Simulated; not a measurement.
# NaF/CaO: short-period superlattices, part 2 of 5

Aim: gap, minibands and decay constants of NaF/CaO superlattices of several periods. The crystals are NaF rock salt(001) and CaO rock salt(001), on a common net of side 3.323 Å (+0.0 % and -2.7 % against typed lattice constants near PBE's). Layer spacings come from each crystal relaxed along the normal on that net, and the joins take the mean spacing. The stacks are then relaxed. The first steps treat the bulk crystals alone.

PBE DFT, plane waves, PAW files (the session's first sound run).

So far, gap on path (eV): step 3 (band edges, strain -0.0001, crystal NaF rock salt(001)) 6.09.

## Step 5: Band edges, strain -0.027, crystal CaO rock salt(001)

The band edges of the next crystal.

Input file input.yaml:

```yaml
crystal:
  lattice:
    - [3.323, 0.0, 0.0]
    - [0.0, 3.323, 0.0]
    - [0.0, 0.0, 4.9118032104]
  atoms:
    - { symbol: O, position: [0.0, 0.0, 0.0] }
    - { symbol: Ca, position: [0.5, 0.5, 0.0] }
    - { symbol: O, position: [0.5, 0.5, 0.5] }
    - { symbol: Ca, position: [0.0, 0.0, 0.5] }
kpoints:
  mp_grid: { grid: [8, 8, 6] }
  band_path: { path: [VBM, CBM], npoints: 24 }
scf:
  occupations: { method: fixed }
  max_iter: 120
hamiltonian:
  xc: pbe
output:
  eigenvalues: true
checkpoint:
  write: CaO.run
  compress: false
  write_wavefunctions: false
```

Launch:

```console
$ dft run input.yaml --threads 4 --pin off --max-ram 10240MiB --backend cpu --events-out ev --progress --plain --runs-dir out
```

Numbers of over 12 decimals in the logs are rounded to 6 here.

Log:

```text
[...]
Crystal: 4 atoms, lattice volume = 54.238 Å³
Basis set: ecut = 420 eV, 1073 PW (Γ)
Bands: 20, of which v1, the nominal top of the filled ones, is band 16 counted from 1 (15 counted from 0)
Symmetry: 32 space group operations
[...]
k-points: 60 of 384
[...]
SCF iter   1: F=—  HF=-4775.379540 eV  |F-HF|=—  |Δ(HF+E_count)|=         —  Δρ=7.26e-4  dr2=1.32e-4  ethr=1.77e-3  ⟨swp⟩=4.0  Hψ=5474  notcnv=0  defer=80
[...]
SCF iter   8: F=-4775.379509 eV  HF=-4775.379509 eV  |F-HF|=1.32e-8  |Δ(HF+E_count)|=   2.24e-8  Δρ=4.97e-6  dr2=1.51e-8  ethr=3.13e-10  ⟨swp⟩=4.7  Hψ=3985  notcnv=0
SCF 1 converged in 8 iterations: F = -4775.379509 eV  dr2 = 1.51e-8
[...]
SCF converged after 8 iterations
Free energy (F): -4775.379509 eV
[...]
Internal energy: -4775.379509 eV  (E = F + TS)
E sigma→0 (E₀):  -4775.379509 eV
Fermi energy:    7.991751 eV
[...]
--- Band table (eV; the first three rows and the last of 60) ---
  k-point 0: bands = [... 12 lower, 7.6644, 7.8840, 7.9918, 7.9918, 11.6991, 12.8007, 14.0550, 14.3668]
  k-point 1: bands = [... 12 lower, 7.6677, 7.6677, 7.9448, 7.9448, 11.8166, 13.2843, 13.8313, 14.6079]
  k-point 2: bands = [... 12 lower, 7.6878, 7.6878, 7.8405, 7.8405, 12.1571, 13.2935, 14.1849, 15.2503]
  k-point 59: bands = [... 12 lower, 6.9933, 6.9933, 6.9933, 6.9933, 14.1446, 14.1446, 14.1446, 14.1446]
```

Elapsed: 1.6 s, on 4 threads of Arm Neoverse V2, shared host; peak memory 0.33 GiB.

Numbers from this step:

```
free energy         : -4775.3795 eV
gap on the k-mesh   : 3.577 eV
gap on path         : 3.577 eV, by band count; negative where bands overlap
edge places on path : 0, 1.337 1/A along the path
```

The electronic bands at the labelled points (eV, zero at the Fermi level (highest filled level under fixed occupations); v1 is the highest filled band, c1 the lowest empty one):

```
  point     v4     v3     v2     v1    c1    c2    c3    c4
    VBM  -0.33  -0.11   0.00   0.00  3.71  4.81  6.06  6.38
halfway  -1.25  -1.02  -0.43  -0.33  4.72  6.42  6.53  6.56
    CBM  -0.49  -0.49  -0.39  -0.39  3.58  3.58  8.15  8.15
```

The electronic bands as a text plot (rows in eV, shown from -1.8 to 6.2 only; labels by their first letter):

```
    6.1 |+++++++++++++       +++++++  ++
    5.7 |             +++++++  ++       +++
    5.4 |           ++++  +++++            ++
    5.1 |   ++++++++      +++  ++            ++
    4.7 |+++          ++++       +++++         +++
    4.4 |           ++                +++++++     ++++
    4.1 |      +++++                         +++++    +++
    3.7 |++++++                                   +++++++++++++++
    3.4 |
    3.1 |
    2.7 |
    2.4 |
    2.0 |
    1.7 |
    1.4 |
    1.0 |
    0.7 |
    0.4 |
    0.0 |*************
   -0.3 |********************************************************
   -0.6 |      **************           *************************
   -1.0 |             ****   ***********************
   -1.3 |           *********************************************
   -1.6 |***********           ***********************
         V                                                      C
```

The searched edges give 3.58 eV, as on the mesh.

## Step 6: Relaxation, stack NaF 2 / CaO 1, atomic layers of each crystal 2×1

System of this step: NaF (2) / CaO (1). The cell holds 6 atoms: 2 F, 2 Na, 1 O and 1 Ca. Cell: a = 3.323 Å, b = 3.323 Å, c = 7.532 Å, α = 77.3°, β = 77.3°, γ = 90.0°. Regions: 0: NaF, 4 atoms (2 F and 2 Na); 1: CaO, 2 atoms (1 O and 1 Ca). The structure's axis is c.

The stack is relaxed at a fixed cell, since the spacings at the joins were only estimated. The total length stays as laid.

Input file input.yaml:

```yaml
crystal:
  lattice:
    - [3.323, 0.0, 0.0]
    - [0.0, 3.323, 0.0]
    - [1.6615, 1.6615, 7.1562994378]
  atoms:
    - { symbol: F, position: [0.0, 0.0, 0.0] }
    - { symbol: Na, position: [0.5, 0.5, 0.0] }
    - { symbol: F, position: [0.3357950966, 0.3357950966, 0.3284098069] }
    - { symbol: Na, position: [-0.1642049034, -0.1642049034, 0.3284098069] }
    - { symbol: O, position: [-0.3321024517, -0.3321024517, 0.6642049034] }
    - { symbol: Ca, position: [0.1678975483, 0.1678975483, 0.6642049034] }
kpoints:
  mp_grid: { grid: [8, 8, 4] }
scf:
  occupations: { method: fixed }
  max_iter: 120
hamiltonian:
  xc: pbe
output:
  eigenvalues: false
  forces: true
relax:
  f_tol: 0.02
  max_steps: 40
```

Log:

```text
Warning: crystal.symmetry: narrowed to the stabiliser of the k-point mesh — unitary ops 16 → 4; excluded 12 operations that carry a point of the 8×8×4 mesh (shift [0, 0, 0]) off the mesh (the run samples exactly the mesh kpoints.mp_grid names, as under crystal.symmetry.detect: false, and its converged state has the mesh's symmetry, not the crystal's; ε∞, the Born charges and the force constants of a linear response (`dielectric:` by the response, `phonons.method: dfpt`) are averaged over those of the crystal's operations that the state keeps within a tolerance, where `mesh_tensors`, `unaveraged_element` or `gamma_mean_max_change_ev_ang2` stands beside them; [rest of the remark cut]
settings of this run that can trade accuracy for cost: output.eigenvalues: false. Do not mix this run's numbers with those of runs without the same settings; the input reference describes each key
[...]
Crystal: 6 atoms, lattice volume = 79.022 Å³
Basis set: ecut = 420 eV, 1555 PW (Γ), exchange–correlation on 48×48×108 points (8 copies of the dense FFT grid, shifted against one another)
Bands: 30, of which v1, the nominal top of the filled ones, is band 24 counted from 1 (23 counted from 0)
Symmetry: 4 space group operations
k-points: 78 of 256
[...]
SCF iter   1: F=—  HF=-6982.369639 eV  |F-HF|=—  |Δ(HF+E_count)|=         —  Δρ=1.36e-3  dr2=5.45e-3  ethr=1.77e-3  ⟨swp⟩=4.9  Hψ=9815  notcnv=0  defer=248
[...]
SCF iter   3: F=—  HF=-6982.367807 eV  |F-HF|=—  |Δ(HF+E_count)|=   5.32e-4  Δρ=6.42e-4  dr2=9.08e-4  ethr=5.56e-6  ⟨swp⟩=2.4  Hψ=3194  notcnv=0  defer=234
automatic band count: iteration 3 solves 29 bands in place of 30: the levels show a gap, and the empty bands left out lie too high to hold charge; the band table lists the bands solved (type scf.n_extra_bands for more)
SCF iter   4: F=—  HF=-6982.367544 eV  |F-HF|=—  |Δ(HF+E_count)|=   2.63e-4  Δρ=3.60e-4  dr2=9.68e-5  ethr=1.89e-6  ⟨swp⟩=2.6  Hψ=3130  notcnv=0  defer=234
[...]
SCF iter   6: F=-6982.367532 eV  HF=-6982.367533 eV  |F-HF|=1.02e-6  |Δ(HF+E_count)|=   2.54e-7  Δρ=4.89e-5  dr2=1.45e-6  ethr=1.52e-8  ⟨swp⟩=3.6  Hψ=6372  notcnv=0
SCF 1 converged in 6 iterations: F = -6982.367532 eV  dr2 = 1.45e-6
[...]
relax step   1: F+E_penalty+E_count = -6982.36753151 eV  Δ(F+E_penalty+E_count) = +0.000e0 eV  max|allowed force component| = 1.046e-1 eV/Å  Δτ_max = 0.0000 Å  (6 SCF iters, dr2 threshold 1.00e-5 eV, accepted)
[...]
SCF iter   5: F=-6982.369224 eV  HF=-6982.369225 eV  |F-HF|=3.43e-7  |Δ(HF+E_count)|=   6.45e-7  Δρ=3.28e-5  dr2=5.71e-7  ethr=1.43e-9  ⟨swp⟩=4.2  Hψ=7672  notcnv=0
SCF 2 converged in 5 iterations: F = -6982.369224 eV  dr2 = 5.71e-7
relax step   2: F+E_penalty+E_count = -6982.36922446 eV  Δ(F+E_penalty+E_count) = -1.693e-3 eV  max|allowed force component| = 1.674e-2 eV/Å  Δτ_max = 0.0129 Å  (5 SCF iters, dr2 threshold 6.84e-7 eV, accepted)
[...]
SCF iter   3: F=-6982.369225 eV  HF=-6982.369225 eV  |F-HF|=5.03e-9  |Δ(HF+E_count)|=  6.18e-10  Δρ=6.79e-6  dr2=4.50e-8  ethr=2.08e-10  ⟨swp⟩=4.0  Hψ=6655  notcnv=0
SCF 3 converged in 3 iterations: F = -6982.369225 eV  dr2 = 4.50e-8
relax step   3: F+E_penalty+E_count = -6982.36922469 eV  Δ(F+E_penalty+E_count) = -2.294e-7 eV  max|allowed force component| = 1.697e-2 eV/Å  Δτ_max = 0.0000 Å  (3 SCF iters, accepted)
SCF converged after 3 iterations
Free energy (F): -6982.369225 eV
[...]
Internal energy: -6982.369225 eV  (E = F + TS)
E sigma→0 (E₀):  -6982.369225 eV
Fermi energy:    5.384672 eV
[...]
--- Forces (eV/Å), atoms counted from 1 ---
  atom   1  F      0.00000044     0.00000044     0.00652034
  atom   2  Na     0.00000004     0.00000004     0.01697310
  atom   3  F     -0.00000044    -0.00000044    -0.00652034
  atom   4  Na    -0.00000004    -0.00000004    -0.01697310
  atom   5  O      0.00000000     0.00000000     0.00000000
  atom   6  Ca    -0.00000000    -0.00000000    -0.00000000
  max |Σ_I F_I| component: 3.47e-18 eV/Å
--- Relaxed structure (3 steps of the walk, 3 accepted, 0 SCFs on fresh bases) ---
  F+E_penalty+E_count = -6982.36922469 eV   max|allowed force component| = 1.697e-2 eV/Å
  atoms:
    - { symbol: F, position: [-0.000900164, -0.000900164, 0.00180065] }
    - { symbol: Na, position: [0.500579, 0.500579, -0.00115772] }
    - { symbol: F, position: [0.336695, 0.336695, 0.326609] }
    - { symbol: Na, position: [-0.164784, -0.164784, 0.329568] }
    - { symbol: O, position: [-0.3321024517, -0.3321024517, 0.664205] }
    - { symbol: Ca, position: [0.167898, 0.167898, 0.664205] }
[...]
```

It took 3.6 s on 4 threads; peak memory 0.44 GiB; 13 s of CPU time.

Relaxation path:

```
step  energy less that of the first step (eV)  largest force component (eV/Å)
   1                                   0.0000                          0.1046
   2                                  -0.0017                          0.0167
   3                                  -0.0017                          0.0170
```

The atoms that moved most (Å):

```
atom     dx     dy      dz  length
  F3  0.000  0.000  -0.013   0.013
  F1  0.000  0.000   0.013   0.013
 Na2  0.000  0.000  -0.008   0.008
 Na4  0.000  0.000   0.008   0.008
```

The relaxed structure:

```xyz
6
Lattice="3.3230 0.0000 0.0000 0.0000 3.3230 0.0000 1.6615 1.6615 7.1563" Properties=species:S:1:pos:R:3 pbc="T T T"
F     0.0000    0.0000    0.0129
Na    1.6615    1.6615   -0.0083
F     1.6615    1.6615    2.3373
Na    0.0000    0.0000    2.3585
O     0.0000    0.0000    4.7532
Ca    1.6615    1.6615    4.7532
```

Numbers from this step:

```
free energy  : -6982.3692 eV
Fermi energy : 5.385 eV
```

The largest force component on a free atom ends at 0.017 eV/Å.

## Step 7: Band edges of the superlattice, atomic layers of each crystal 2×1, k-mesh 8×8×4

The band edges of this cell are searched, off the mesh as well. The next step's energy window follows from its gap.

Input file input.yaml:

```yaml
crystal:
  lattice:
    - [3.323, 0.0, 0.0]
    - [0.0, 3.323, 0.0]
    - [1.6615, 1.6615, 7.1562994378]
  atoms:
    - { symbol: F, position: [-0.0009001638, -0.0009001638, 0.0018006508] }
    - { symbol: Na, position: [0.5005790138, 0.5005790138, -0.0011577217] }
    - { symbol: F, position: [0.3366952604, 0.3366952604, 0.326609156] }
    - { symbol: Na, position: [-0.1647839172, -0.1647839172, 0.3295675286] }
    - { symbol: O, position: [-0.3321024517, -0.3321024517, 0.6642049034] }
    - { symbol: Ca, position: [0.1678975483, 0.1678975483, 0.6642049034] }
kpoints:
  mp_grid: { grid: [8, 8, 4] }
  band_path: { path: [VBM, CBM], npoints: 24 }
scf:
  occupations: { method: fixed }
  max_iter: 120
hamiltonian:
  xc: pbe
output:
  eigenvalues: true
  write_potential: true
  write_density: true
  volumetric_format: npy
  elf: true
```

Log:

```text
Warning: the atoms were moved onto the symmetric positions of the space group found under crystal.symmetry.tolerance 1.0e-5 (fractional; no operation is sought that the atoms, as they stand in a round, miss by more than twice it, and no atom is moved by as much as it), and the run uses the moved positions. Before a round's move an operation carried an atom to 1.52e-6 Å from where it should land, the largest such dist [...]
[...]
Crystal: 6 atoms, lattice volume = 79.022 Å³
Basis set: ecut = 420 eV, 1555 PW (Γ)
Bands: 30, of which v1, the nominal top of the filled ones, is band 24 counted from 1 (23 counted from 0)
Symmetry: 4 space group operations
k-points: 78 of 256
[...]
SCF iter   1: F=—  HF=-6982.371545 eV  |F-HF|=—  |Δ(HF+E_count)|=         —  Δρ=1.38e-3  dr2=5.74e-3  ethr=1.77e-3  ⟨swp⟩=4.9  Hψ=9811  notcnv=0  defer=250
[...]
SCF iter   7: F=-6982.369692 eV  HF=-6982.369692 eV  |F-HF|=1.03e-8  |Δ(HF+E_count)|=   2.96e-7  Δρ=9.00e-6  dr2=6.37e-8  ethr=2.08e-10  ⟨swp⟩=7.9  Hψ=10761  notcnv=0
SCF 1 converged in 7 iterations: F = -6982.369692 eV  dr2 = 6.37e-8
[...]
SCF converged after 7 iterations
Free energy (F): -6982.369692 eV
[...]
Internal energy: -6982.369692 eV  (E = F + TS)
E sigma→0 (E₀):  -6982.369692 eV
Fermi energy:    5.385233 eV
[...]
--- Band table (eV; the first three rows and the last of 78) ---
  k-point 0: bands = [... 20 lower, 1.8510, 4.4015, 5.3852, 5.3852, 8.6232, 9.9239, 12.5674, 12.5787, ... 2 higher]
  k-point 1: bands = [... 20 lower, 1.8418, 4.3246, 5.3847, 5.3848, 9.0135, 9.9197, 11.3279, 12.8994, ... 2 higher]
  k-point 2: bands = [... 20 lower, 1.8316, 4.2543, 5.3840, 5.3840, 9.7583, 9.9155, 10.3157, 12.9077, ... 2 higher]
  k-point 77: bands = [... 20 lower, 1.5463, 4.6956, 4.7044, 4.8128, 10.6656, 10.7105, 13.6493, 13.8178, ... 2 higher]
```

Run time: 4.4 s. Hardware: 4 threads; peak memory 0.43 GiB.

This step gave:

| Quantity | Value |
| --- | --- |
| free energy | -6982.3697 eV |
| gap on the k-mesh | 3.238 eV |
| gap on path | 3.238 eV, by band count; negative where bands overlap |
| edge places on path | 0, 0 1/A along the path |

Levels at VBM (eV): -4.64, -3.84, -3.75, -3.75, -3.53, -3.53, -0.98, 0.00, 0.00, 3.24, 4.54, 7.18, 7.19, 7.51, 7.51.

ELF in the ca plane at fractional y = 0.168, with atoms of Ca within 0.2 Å of it. It is the smooth field of the valence electrons, not physical close to the nuclei.

Values, 5 rows by 16 columns, each cell a mean:
```
0.74 0.59 0.17 0.01 0.02 0.02 0.02 0.02 0.03 0.10 0.32 0.40 0.22 0.05 0.39 0.70
0.17 0.12 0.04 0.05 0.13 0.15 0.10 0.03 0.04 0.05 0.04 0.04 0.04 0.03 0.05 0.13
0.01 0.01 0.02 0.31 0.66 0.74 0.63 0.23 0.06 0.29 0.38 0.23 0.06 0.03 0.03 0.02
0.29 0.10 0.02 0.26 0.66 0.80 0.78 0.39 0.22 0.80 0.83 0.82 0.49 0.06 0.30 0.44
0.77 0.55 0.12 0.03 0.16 0.38 0.46 0.21 0.12 0.69 0.83 0.84 0.69 0.11 0.58 0.79
```
Columns run along c (7.5 Å), rows up along a (3.3 Å). Atoms in or near the plane, at fractional coordinates: Ca at (0.66, 0.17).

Electrostatic potential energy in the ca plane at fractional y = 0.168, with atoms of Ca within 0.2 Å of it. With pseudopotentials it is smooth inside the atoms' cores, unlike the true potential.

Values in eV, 5 rows by 16 columns, each cell a mean:
```
  0   8   9   7   6   6   8   8   8   4  -2  -5   1   6   8   2
  7   8   8   8   7   7   8   8   8   8   7   7   8   8   8   8
  6   6   8   9   7  -1   5   8   5  -1  -5   0   6   8   8   7
  8   8   8   9   6 -11  -3   7   0 -26 -41 -34  -8   6   8   8
 -5   8   9   8   8   8   8   8   3 -18 -40 -40 -16   4   7  -8
```
Columns run along c (7.5 Å; values clipped at the 3rd and 97th percentile), rows up along a (3.3 Å). Atoms in or near the plane, at fractional coordinates: Ca at (0.66, 0.17).

Valence density in the ca plane at fractional y = 0.168, with atoms of Ca within 0.2 Å of it. It is the smooth field of the valence electrons, not physical close to the nuclei.

Ten steps, logarithmic in the rise over the least value, from '_' (0.0 e/Å³) to '@' (6.4 e/Å³), each cell a mean:
```
##++--__________________::==++++--..::==**
==--::__________________....::::..__..::==
::....____......__________......________..
..______..::----::..____........__________
________..--++**==::....--====::__________
..______..==**##**==::--**####++::____....
--..____..--**##**==::==%%@@@@%%++::::----
++--..____::--++==--::==##@@@@@@**----++**
##++::______..::::....::++%%@@%%++::--++##
```
Columns run along c (7.5 Å), rows up along a (3.3 Å). Atoms in or near the plane, at fractional coordinates: Ca at (0.66, 0.17).

The searched edges give 3.24 eV, as on the mesh.

(Continued in part 3 of 5.)

[Logs are printed without paths, hosts, clocks, repeated set-up lines and the standing remarks that a program may print on its own settings, such as how far it seeks lower states.]

[Hosts, paths, dates, database ids (printed as entryN), source tags and the programs' standing remarks are cut or masked in the printed files.]
